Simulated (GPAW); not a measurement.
# 2H-TiI2 monolayer: work function by functional and basis

Wanted: work functions and dipole of 2H-TiI2 monolayer, with the cost of each level. Where a layer proves gapped, the work function hangs on where the smearing puts the Fermi level, and the band edges take its place.

Method: GPAW, PAW setups; layer in a repeated cell with vacuum, relaxation of atoms and in-plane cell, in the first sound run; inputs show where later runs differ, in GPAW 26.7.0.

Report form: the programs' logs are mostly left out.

## (1) The starting structure

The cell holds 3 atoms: 2 I and 1 Ti. Its edges and angles: a = 3.865 Å, b = 3.865 Å, c = 17.798 Å, α = 90.0°, β = 90.0°, γ = 120.0°. Vacuum lies along c.

## (2) Relaxing the atoms

The atoms are relaxed first, since the surface dipole, and with it the work function, follows the positions of the outer layers.

run.py

```python
import json
import numpy as np
from ase import Atoms
from ase.filters import FrechetCellFilter
from ase.optimize import BFGS
from gpaw import GPAW, PW

slab = Atoms(
    ['I', 'Ti', 'I'],
    positions=[
        [-0.00000, 2.23144, 7.00000],
        [0.00000, 0.00000, 8.89884],
        [-0.00000, 2.23144, 10.79768]],
    cell=[[3.86496, 0.0, 0.0], [-1.93248, 3.34715, 0.0], [0.0, 0.0, 17.7977]],
    pbc=[True, True, True])

slab.calc = GPAW(mode=PW(600), xc='PBE', kpts={'size': (9, 9, 1), 'gamma': True},
                 occupations={'name': 'fermi-dirac', 'width': 0.05}, nbands='160%',
                 convergence={'density': 1e-05}, maxiter=200,
                 symmetry={'tolerance': 1e-3}, txt='slab.txt')
result = {}
# The in-plane cell is free; stress needs a cell that repeats along all three vectors
path = []
opt = BFGS(FrechetCellFilter(slab, mask=[1, 1, 0, 0, 0, 1]), maxstep=0.2)
opt.attach(lambda: path.append((slab.get_potential_energy(), slab.positions.tolist(), slab.get_forces().tolist())))
result['relaxed'] = bool(opt.run(fmax=0.02, steps=45))
result['path'] = path
result['cell'] = slab.cell.tolist()
print('in-plane lattice', slab.cell.cellpar().round(4)[[0, 1, 5]])
energy = slab.get_potential_energy()
fermi = slab.calc.get_fermi_level()
v = slab.calc.get_electrostatic_potential().mean((0, 1)) - fermi
n = slab.calc.get_pseudo_density().mean((0, 1))
L = slab.cell[2, 2]
z = np.arange(len(v)) * L / len(v)
low, high = slab.positions[:, 2].min(), slab.positions[:, 2].max()
below, above = np.interp([low - 4.8, high + 4.8], z, v)
slopes = [np.interp(x, z, np.gradient(v, z)) for x in (low - 4.8, high + 4.8)]
eps = np.array([[slab.calc.get_eigenvalues(k, s) for k in range(len(slab.calc.get_ibz_k_points()))]
                for s in range(slab.calc.get_number_of_spins())]) - fermi
top, bottom = eps[eps < 0].max(), eps[eps > 0].min()
dipole = slab.get_dipole_moment()[2]
print(f'energy {energy:.4f} eV, Fermi level {fermi:.4f} eV, dipole {dipole:.5f} e A')
print(f'potential 4.8 A off the faces, from the Fermi level: lower {below:.4f} eV, upper {above:.4f} eV')
print(f'slope of the potential there: lower {slopes[0]:.5f}, upper {slopes[1]:.5f} eV/A')
print(f'nearest levels on the mesh: {top:.4f} and {bottom:.4f} eV')
print('magnetic moment', round(slab.get_magnetic_moment(), 3))
result.update(energy=energy, fermi=fermi, dipole=dipole, below=below, above=above, slopes=slopes, edges=[top, bottom],
              z=z.tolist(), v=v.tolist(), n=n.tolist(), positions=slab.positions.tolist(),
              forces=slab.get_forces(apply_constraint=False).tolist(), moments=slab.get_magnetic_moments().tolist())
json.dump(result, open('result.json', 'w'))
```

The run is started by

```bash
$ OMP_NUM_THREADS=1 OPENBLAS_NUM_THREADS=1 python run.py
```

The job ended after 2.2 min (1 thread of AMD EPYC 9R14 (Zen 4), shared host; peak memory 0.32 GiB).

Numbers from this step:

```yaml
dipole_along_the_normal: -9.85e-5 e·Å
levels_nearest_the_fermi_level_on_the_mesh: -0.2893, 0.3876 eV from the Fermi level
```

Table of electrostatic potential energy of an electron (without an applied field's), less the Fermi level, planar mean by z:

z (Å), electrostatic potential energy of an electron (without an applied field's), less the Fermi level, planar mean (eV) and a bar from the least value:
```
      0.0        3.4 ##############################
      0.5        3.4 ##############################
      1.0        3.4 ##############################
      1.5        3.4 ##############################
      2.0        3.4 ##############################
      2.5        3.4 ##############################
      3.0        3.4 ##############################
      3.5        3.4 ##############################
      4.0        3.4 ##############################
      4.5        3.4 ##############################
      5.0        3.2 ##############################
      5.5        2.8 #############################
      6.0        0.8 ###########################
      6.5       -6.8 #################
      7.0      -19.5 
      7.5      -12.1 ##########
      8.0       -4.0 ####################
      8.5       -7.7 ###############
      9.0      -11.6 ##########
      9.5       -5.0 ###################
     10.0       -5.7 ##################
     10.5      -17.5 ###
     11.0      -15.2 ######
     11.5       -2.6 ######################
     12.0        1.9 ############################
     12.5        3.1 ##############################
     13.0        3.3 ##############################
     13.5        3.4 ##############################
     14.0        3.4 ##############################
     14.5        3.4 ##############################
     15.0        3.4 ##############################
     15.5        3.4 ##############################
     16.0        3.4 ##############################
     16.5        3.4 ##############################
     17.0        3.4 ##############################
     17.5        3.4 ##############################
```

The pseudo valence density, planar mean oscillates, so the rows of the table below give means over windows of 1.1 Å about each position, cut where the curve ends. Its maxima inside the range that stand out by 2 % of the span (Å: e/Å³): 6.6: 0.311, 7.6: 0.355, 8.8: 0.995, 10.2: 0.355, 11.2: 0.311. Its minima: 7.1: 0.156, 8.1: 0.279, 9.7: 0.279, 10.7: 0.156.

Table of pseudo valence density, planar mean by z; means over each step:

```
z (Å)  pseudo valence density, planar mean (e/Å³)
 2.75                                      1.6e-5
 3.85                                      3.4e-4
 4.95                                     0.00890
 6.05                                       0.150
 7.15                                       0.256
 8.25                                       0.459
 9.35                                       0.577
10.45                                       0.263
11.55                                       0.194
12.65                                      0.0158
13.75                                      6.1e-4
14.85                                      2.7e-5
```

The relaxation lowered the energy of the cell by 0.113 eV (energies extrapolated to zero smearing; the optimiser's log prints free energies). The largest force left on a free atom is 0.0061 eV/Å.

## (3) The slab's potential

The work function is the vacuum plateau of the electrostatic potential less the Fermi level; a dipole layer lets the two faces have plateaus of their own.

This step: GPAW, PAW setups; slab in vacuum (GPAW 26.7.0).

The cell differs from the one that the last finished run ended in (c 17.798 → 17.629 Å).

run.py: that of step 2 with these lines changed.

```diff
@@ -3,4 +3,2 @@
 from ase import Atoms
-from ase.filters import FrechetCellFilter
-from ase.optimize import BFGS
 from gpaw import GPAW, PW
@@ -10,21 +8,14 @@
     positions=[
-        [-0.00000, 2.23144, 7.00000],
-        [0.00000, 0.00000, 8.89884],
-        [-0.00000, 2.23144, 10.79768]],
-    cell=[[3.86496, 0.0, 0.0], [-1.93248, 3.34715, 0.0], [0.0, 0.0, 17.7977]],
-    pbc=[True, True, True])
+        [-0.00000, 2.17401, 7.00000],
+        [0.00000, -0.00000, 8.81434],
+        [-0.00000, 2.17401, 10.62868]],
+    cell=[[3.76548, 0.0, 0.0], [-1.88274, 3.261, 0.0], [0.0, 0.0, 17.6287]],
+    pbc=[True, True, False])
 
-slab.calc = GPAW(mode=PW(600), xc='PBE', kpts={'size': (9, 9, 1), 'gamma': True},
+slab.calc = GPAW(mode=PW(400), xc='PBE', kpts={'size': (9, 9, 1), 'gamma': True},
                  occupations={'name': 'fermi-dirac', 'width': 0.05}, nbands='160%',
                  convergence={'density': 1e-05}, maxiter=200,
+                 poissonsolver={'dipolelayer': 'xy'},
                  symmetry={'tolerance': 1e-3}, txt='slab.txt')
 result = {}
-# The in-plane cell is free; stress needs a cell that repeats along all three vectors
-path = []
-opt = BFGS(FrechetCellFilter(slab, mask=[1, 1, 0, 0, 0, 1]), maxstep=0.2)
-opt.attach(lambda: path.append((slab.get_potential_energy(), slab.positions.tolist(), slab.get_forces().tolist())))
-result['relaxed'] = bool(opt.run(fmax=0.02, steps=45))
-result['path'] = path
-result['cell'] = slab.cell.tolist()
-print('in-plane lattice', slab.cell.cellpar().round(4)[[0, 1, 5]])
 energy = slab.get_potential_energy()
```

The job ended after 21 s (1 thread; peak memory 0.19 GiB).

This step gave:

| Quantity | Value |
| --- | --- |
| dipole along the normal | -1.03e-4 e·Å |
| levels nearest the Fermi level on the mesh | -0.2902, 0.3874 eV from the Fermi level |
| upper work function | 3.385 eV |
| lower work function | 3.381 eV |
| upper ionisation energy | 3.675 eV |

Electrostatic potential energy of an electron (without an applied field's), less the Fermi level, planar mean against z:

```
z (Å)  electrostatic potential energy of an electron (without an applied field's), less the Fermi level, planar mean (eV)
  0.0                                                                                                                3.38
  0.5                                                                                                                3.38
  1.0                                                                                                                3.38
  1.5                                                                                                                3.38
  2.0                                                                                                                3.38
  2.5                                                                                                                3.38
  3.0                                                                                                                3.38
  3.5                                                                                                                3.38
  4.0                                                                                                                3.37
  4.5                                                                                                                3.34
  5.0                                                                                                                3.20
  5.5                                                                                                                2.61
  6.0                                                                                                              0.0735
  6.5                                                                                                               -9.01
  7.0                                                                                                               -19.9
  7.5                                                                                                               -9.97
  8.0                                                                                                               -3.91
  8.5                                                                                                               -8.98
  9.0                                                                                                               -10.7
  9.5                                                                                                               -4.37
 10.0                                                                                                               -7.16
 10.5                                                                                                               -19.1
 11.0                                                                                                               -12.8
 11.5                                                                                                               -1.39
 12.0                                                                                                                2.26
 12.5                                                                                                                3.13
 13.0                                                                                                                3.32
 13.5                                                                                                                3.37
 14.0                                                                                                                3.38
 14.5                                                                                                                3.38
 15.0                                                                                                                3.38
 15.5                                                                                                                3.38
 16.0                                                                                                                3.38
 16.5                                                                                                                3.39
 17.0                                                                                                                3.39
 17.5                                                                                                                3.38
```

Table of pseudo valence density, planar mean by z:

```
z (Å)  pseudo valence density, planar mean (e/Å³)
 0.00                                           0
 0.63                                           0
 1.26                                           0
 1.89                                      2.1e-6
 2.31                                      4.9e-6
 2.94                                      2.2e-5
 3.57                                      1.3e-4
 4.20                                      7.8e-4
 4.83                                     0.00499
 5.46                                      0.0323
 6.09                                       0.174
 6.51                                       0.311
 7.14                                       0.194
 7.77                                       0.311
 8.39                                       0.520
 9.02                                       0.845
 9.65                                       0.275
10.28                                       0.315
10.91                                       0.256
11.33                                       0.260
11.96                                      0.0588
12.59                                     0.00930
13.22                                     0.00145
13.85                                      2.3e-4
14.48                                      4.0e-5
15.11                                      6.6e-6
15.53                                      1.9e-6
16.16                                      1.2e-6
16.79                                           0
17.42                                           0
```

The layer is gapped, so the Fermi level lies somewhere inside the gap, set by smearing and numerics, and these work functions are no property of the material; the band edges below the vacuum level are. The potential is flat to 3.1e-4 eV/Å where it is read, so the vacuum is wide enough.

(Continued in part 2 of 3.)

[Logs are printed without paths, hosts, clocks, repeated set-up lines and the standing remarks that a program may print on its own settings, such as how far it seeks lower states.]

[Hosts, paths, dates, database ids (printed as entryN), source tags and the programs' standing remarks are cut or masked in the printed files.]
